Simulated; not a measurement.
# From PBE to G0W0: ZrS2/ZrSe2 (heterobilayer), part 2 of 2

Aim: the quasiparticle gap of ZrS2/ZrSe2 (heterobilayer), starting from PBE.

PBE, then G0W0 on it, plane waves, PAW. Known limits of the many-body steps: not at the basis limit; coarse mesh for a sheet; no spin-orbit coupling.

So far. Step 2 (The PBE band structure): The gap is indirect, with the least direct gap 0.46 eV higher. Step 3 (The quasiparticle correction): The gap on the mesh goes from 0.19 eV to 0.89 eV, a correction of +0.70 eV. Between the two edge states, bare exchange in place of the xc potential would open the gap by 6.10 eV, and correlation takes back 5.40 eV.

### Step 3. The quasiparticle correction (continued)

Level of this step: G0W0 on PBE, plane waves, PAW; PAW set soft_1.

Limits: finite bands, cutoff and mesh; coarse mesh for a sheet; no spin-orbit coupling. v1 is the top filled band, c1 the lowest empty one. The levels before and after the correction (eV, zero at the valence-band top of each column):

|  | conduction bottom | valence top |
| --- | --- | --- |
| Kohn-Sham | 0.19 | 0.00 |
| G0W0 | 0.89 | 0.00 |

|  | level | occupation | energy (eV) |
| --- | --- | --- | --- |
| Kohn-Sham | Γ v2-v1 | 2 | 0.000 |
| Kohn-Sham | Γ c1-c2 | 0 | 0.657 |
| Kohn-Sham | (0 -0.5 0) v2 | 2 | -1.643 |
| Kohn-Sham | (0 -0.5 0) v1 | 2 | -1.072 |
| Kohn-Sham | (0 -0.5 0) c1 | 0 | 0.194 |
| Kohn-Sham | (0 -0.5 0) c2 | 0 | 0.230 |
| G0W0 | Γ v2-v1 | 2 | 0.000 |
| G0W0 | Γ c1-c2 | 0 | 1.590 |
| G0W0 | (0 -0.5 0) v2 | 2 | -1.757 |
| G0W0 | (0 -0.5 0) v1 | 2 | -1.164 |
| G0W0 | (0 -0.5 0) c1 | 0 | 0.893 |
| G0W0 | (0 -0.5 0) c2 | 0 | 1.039 |

How the two edges are built up, in eV (the quasiparticle level is the starting level plus Σx plus Σc less Vxc):

| run | edge | start | Σx | Σc | Vxc | Z | QP |
| --- | --- | --- | --- | --- | --- | --- | --- |
| G0W0 | valence top | -5.43 | -17.48 | 1.41 | -15.78 | 0.71 | -5.72 |
| G0W0 | conduction bottom | -5.24 | -10.23 | -3.99 | -14.63 | 0.70 | -4.83 |

### Step 4. Spin-orbit coupling

Spin-orbit coupling can split or shift the edges; a non-collinear run measures by how much.

This step: DFT, PBE with spin-orbit coupling, plane waves, PAW; PAW set soft_1.

File input.yaml:

```yaml
crystal:
  lattice:
    - [3.7013494777, 0.0, 0.0]
    - [-1.8506747389, 3.205462676, 0.0]
    - [0.0, 0.0, 41.3]
  atoms:
    - { symbol: Zr, position: [0.0, 0.0, 0.4252441365] }
    - { symbol: S, position: [0.3333333333, 0.6666666667, 0.4598859232] }
    - { symbol: S, position: [0.6666666667, 0.3333333333, 0.3905660921] }
    - { symbol: Zr, position: [0.3333333333, 0.6666666667, 0.570327652] }
    - { symbol: Se, position: [0.0, 0.0, 0.6094339079] }
    - { symbol: Se, position: [0.6666666667, 0.3333333333, 0.5313117805] }
  periodic: [true, true, false]
kpoints:
  mp_grid: { grid: [6, 6, 1] }
  band_path:
    path: [[0.0, 0.0, 0.0], [0.5, 0.0, 0.0], [0.3333333333, 0.3333333333, 0.0]]
    npoints: 1
hamiltonian:
  xc: pbe
  pseudopotentials: { kind: paw_fr, paw: { folder: soft_1 } }
scf:
  occupations: { method: fermi_dirac, width: 0.02 }
  n_extra_bands: 12
magnetization:
  noncollinear: true
  spin_orbit: true
output:
  eigenvalues: true
```

Started as:

```
$ dft run input.yaml --threads 8 --pin off --max-ram 17510MiB --backend cpu --events-out ev --progress --plain --runs-dir out
```

Numbers of over 12 decimals in the logs are rounded to 6 here.

The log of the run:

```text
[...]
non-collinear run that drives no moment, with spin-orbit: no starting moment large enough to seed its density (crystal.atoms[].spin), no starting occupations that ask for one, no magnetisation constraint and no magnetic field, so the semilocal B_xc is pinned to zero
Crystal: 6 atoms, lattice volume = 490.005 Å³
Basis set: ecut = 420 eV, 9631 PW (Γ)
Bands: 80, of which v1, the nominal top of the filled ones, is band 68 counted from 1 (67 counted from 0)
Symmetry: 6 space group operations + 6 with time reversal
[...]
k-points: 7 of 36 (time reversal used)
Projection manifold: j_resolved (fully-relativistic pseudo-atomic orbitals)
[...]
SCF iter   1: F=—  HF=-21121.991995 eV  |F-HF|=—  |Δ(HF+E_count)|=         —  Δρ=2.41e-2  dr2=4.52e0  dr2_m=0.00e0 (ungated)  ethr=3.10e-3  |M|=0.00e0 ∫|m|=0.00e0 μB  |m|>n=0.0e0 m-floor=0.0e0 τ_xc=0.0e0  β_m=0.30  ⟨swp⟩=11.1  Hψ=3357  notcnv=0
[...]
spin=Noncollinear: Resta preconditioning applied to the charge; magnetization (m_x, m_y, m_z) channels mix plain (no charge-response kernel on spin).
SCF iter   2: F=—  HF=-21120.975087 eV  |F-HF|=—  |Δ(HF+E_count)|=    1.02e0  Δρ=1.37e-2  dr2=1.28e0  dr2_m=0.00e0 (ungated)  ethr=3.10e-3  |M|=0.00e0 ∫|m|=0.00e0 μB  |m|>n=0.0e0 m-floor=0.0e0 τ_xc=0.0e0  β_m=0.44  ⟨swp⟩=4.0  Hψ=920  notcnv=0  defer=40
[...]
SCF iter  13: F=-21120.704333 eV  HF=-21120.704333 eV  |F-HF|=9.20e-9  |Δ(HF+E_count)|=   6.86e-8  Δρ=1.49e-6  dr2=1.31e-8  dr2_m=0.00e0 (ungated)  ethr=1.47e-10  |M|=0.00e0 ∫|m|=0.00e0 μB  |m|>n=0.0e0 m-floor=0.0e0 τ_xc=0.0e0  ⟨swp⟩=16.6  Hψ=2267  notcnv=0
SCF 1 converged in 13 iterations: F = -21120.704333 eV  dr2 = 1.31e-8
[...]
SCF converged after 13 iterations
Magnetization: |M| = 0.0000 μB,  M = (+0.0000, +0.0000, +0.0000) μB
Absolute magnetization: 0.0000 μB (∫|m|)
  site 0: m = (+0.0000, +0.0000, +0.0000) μB, |m| = 0.0000 μB  (R = 1.06 Å)
  site 1: m = (+0.0000, +0.0000, +0.0000) μB, |m| = 0.0000 μB  (R = 1.06 Å)
  site 2: m = (+0.0000, +0.0000, +0.0000) μB, |m| = 0.0000 μB  (R = 1.06 Å)
  site 3: m = (+0.0000, +0.0000, +0.0000) μB, |m| = 0.0000 μB  (R = 1.10 Å)
  site 4: m = (+0.0000, +0.0000, +0.0000) μB, |m| = 0.0000 μB  (R = 1.10 Å)
  site 5: m = (+0.0000, +0.0000, +0.0000) μB, |m| = 0.0000 μB  (R = 1.10 Å)
Free energy (F): -21120.704333 eV
[...]
Internal energy: -21120.702215 eV  (E = F + TS)
E sigma→0 (E₀):  -21120.703274 eV
Entropy (-TS):   -0.002119 eV (-0.353 meV/atom)
Fermi energy:    -5.285159 eV
[...]
--- Band table (eV; the first three rows and the last of 7) ---
  k-point 0: bands = [... 64 lower, -5.5812, -5.5812, -5.2949, -5.2949, -4.7664, -4.7664, -4.7615, -4.7615, ... 8 higher]
  k-point 1: bands = [... 64 lower, -6.3048, -6.2669, -6.0864, -6.0786, -4.7192, -4.7176, -4.5009, -4.4986, ... 8 higher]
  k-point 2: bands = [... 64 lower, -6.8513, -6.8450, -6.5070, -6.5065, -5.0567, -5.0540, -5.0078, -5.0041, ... 8 higher]
  k-point 6: bands = [... 64 lower, -7.7785, -7.7724, -7.4860, -7.4630, -4.1196, -4.1193, -3.4933, -3.4883, ... 8 higher]
```

Wall time 24 s (8 threads of Arm Neoverse V1, shared host); peak memory 4 GiB.

This step gave:

```
gap                             : 0.04999 eV
valence top at                  : Γ
conduction bottom at            : M
least direct gap                : 0.5285 eV
cell height                     : 41.3 Å
thickness between outer atoms   : 9.039 Å
ionisation potential (top face) : 5.244 eV
electron affinity (top face)    : 5.194 eV
```

The gap stands −0.14 eV against PBE.

With spin-orbit coupling the PBE gap goes from 0.195 eV to 0.050 eV, a change of −0.145 eV, read at the same corners and edge points and on the mesh. Added to the G0W0 gap, 0.893 eV, it gives 0.748 eV.

### Step 5. What came out

```
PBE gap                    : 0.19 eV, indirect
G0W0 gap on the mesh       : 0.89 eV, from k = Γ to k = (0.000, -0.500, 0.000)
with the spin-orbit change : 0.75 eV
GW settings                : 6×6×1 mesh, 722 empty bands, screening to 75 eV, PAW set soft_1 files
known limits               : not at the basis limit; coarse mesh for a sheet
```

What this shows: The correction moves the gap on the mesh from 0.19 eV to 0.89 eV (+0.70 eV): the valence edge shifts by −0.29 eV and the conduction edge by +0.41 eV on the run's own scale; in a sheet such absolute shifts are far from their band limit. Z is 0.71 and 0.70 at the edges, as usual for well-defined quasiparticles. The GW step took 14 min, about 117 times the 7 s of the PBE step. The run is at finite bands, cutoff and mesh; with a second rung (326 bands and 41 eV gave 0.80 eV, 756 bands and 75 eV 0.89 eV), a line in one over the bands estimates the limit at 0.96 eV on this mesh. The mesh in the plane is coarse for a sheet; gap and any exciton binding can still move on denser ones.

[Paths, hosts, dates, memory and timing lines, banners, echoed tables and standing remarks are left out of the program output.]

[Logs are printed without paths, hosts, clocks, repeated set-up lines and the standing remarks that a program may print on its own settings, such as how far it seeks lower states.]

[Runs of the session that timed out or met a known fault of the program may be left out.]

[Cells called generated may have been cut or substituted from an entry of the Crystallography Open Database or the Materials Project.]

[Hosts, paths, dates, database ids (printed as entryN), source tags and the programs' standing remarks are cut or masked in the printed files.]
